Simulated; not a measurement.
# TiC/SiC/TiN: predicting the conductance of a thicker barrier

**Method.** Plane waves with PAW datasets, PBE. Interfaces are relaxed in a short slab (with D3(BJ) where the barrier is layered), set between ideal electrode layers that go on as semi-infinite leads, and the zero-bias conductance G at 300 K comes from T(E) on a typed mesh. The error is the largest of the program's estimates from energy step, mesh, the leads' potential steps and neutrality; its separate bound for narrow resonances between the energies solved isn't counted and can be far larger. The lower electrode is TiC (rock salt 111), the upper TiN (rock salt 111) and the barrier SiC (wurtzite 0001), on a net of side 3.09 Å; d is the distance between the electrodes' last planes.

What is known so far:

```
planes in the barrier  d (Å)  G (S/m²)  error (%)  lead step (meV)
                    4   7.35   2.09e12         50               39
                    8  12.41   8.01e10         49               37
```

Q: A further run has 12 planes, d = 17.47 Å. Fit G ∝ exp(−βd) to the rows shown and predict its conductance.

**Worked fit.** Through two points, β = ln(2.09e12 / 8.01e10) / (12.41 − 7.35) = 3.26 / 5.06 = 0.644 Å⁻¹. From the last point shown, G = 8.01e10 × exp(−0.644 × 5.06) = 3.07e9 S/m².

**The withheld run.** The run gave 6.25e9 S/m², with an error estimate of 32 % and a lead step of 36 meV. The prediction is 0.492 times that, too low by a factor of 2. Step by step the slopes are 0.64 and 0.50 Å⁻¹, falling with thickness. How much of this is a real bend and how much error of the rows wasn't traced.

**Limits.** The interfaces are ideal, one cell wide, strained to a common net and relaxed from one registry with their symmetry kept. PBE's gaps are too small, so true decay constants are likely larger where the Fermi level lies deep in a gap. No spin-orbit coupling, phonons, disorder or image charges enter. The rows shown are chosen by tests on error estimates (under 100 to 120 %), lead steps (under 150 meV, though the program warns over 25), intact interfaces and, for fits, a steady trend in the rows shown; the data set holds 414 series of this kind, and not all pass.

Wall times in the study that this comes from, which may hold more runs than are used here (PBE, cutoff 420 eV), all on 4 threads of Arm Neoverse V1, shared host:

| run | formula | atoms | k-mesh | wall time |
| --- | --- | --- | --- | --- |
| cell relaxation | TiC | 6 | 12×12×4 | 6.3 s |
| relaxation of atoms | Ti2Si2C3N | 16 | 8×8×1 | 36 s |
| SCF and transmission | Ti16Si2C9N7 | 34 | 12×12×1 | 2.7 min |
| SCF and transmission | Ti16Si4C11N7 | 38 | 12×12×1 | 3.4 min |
| SCF and transmission | Ti16Si6C13N7 | 42 | 12×12×1 | 3.7 min |

[Logs are printed without paths, hosts, clocks, repeated set-up lines and the standing remarks that a program may print on its own settings, such as how far it seeks lower states.]
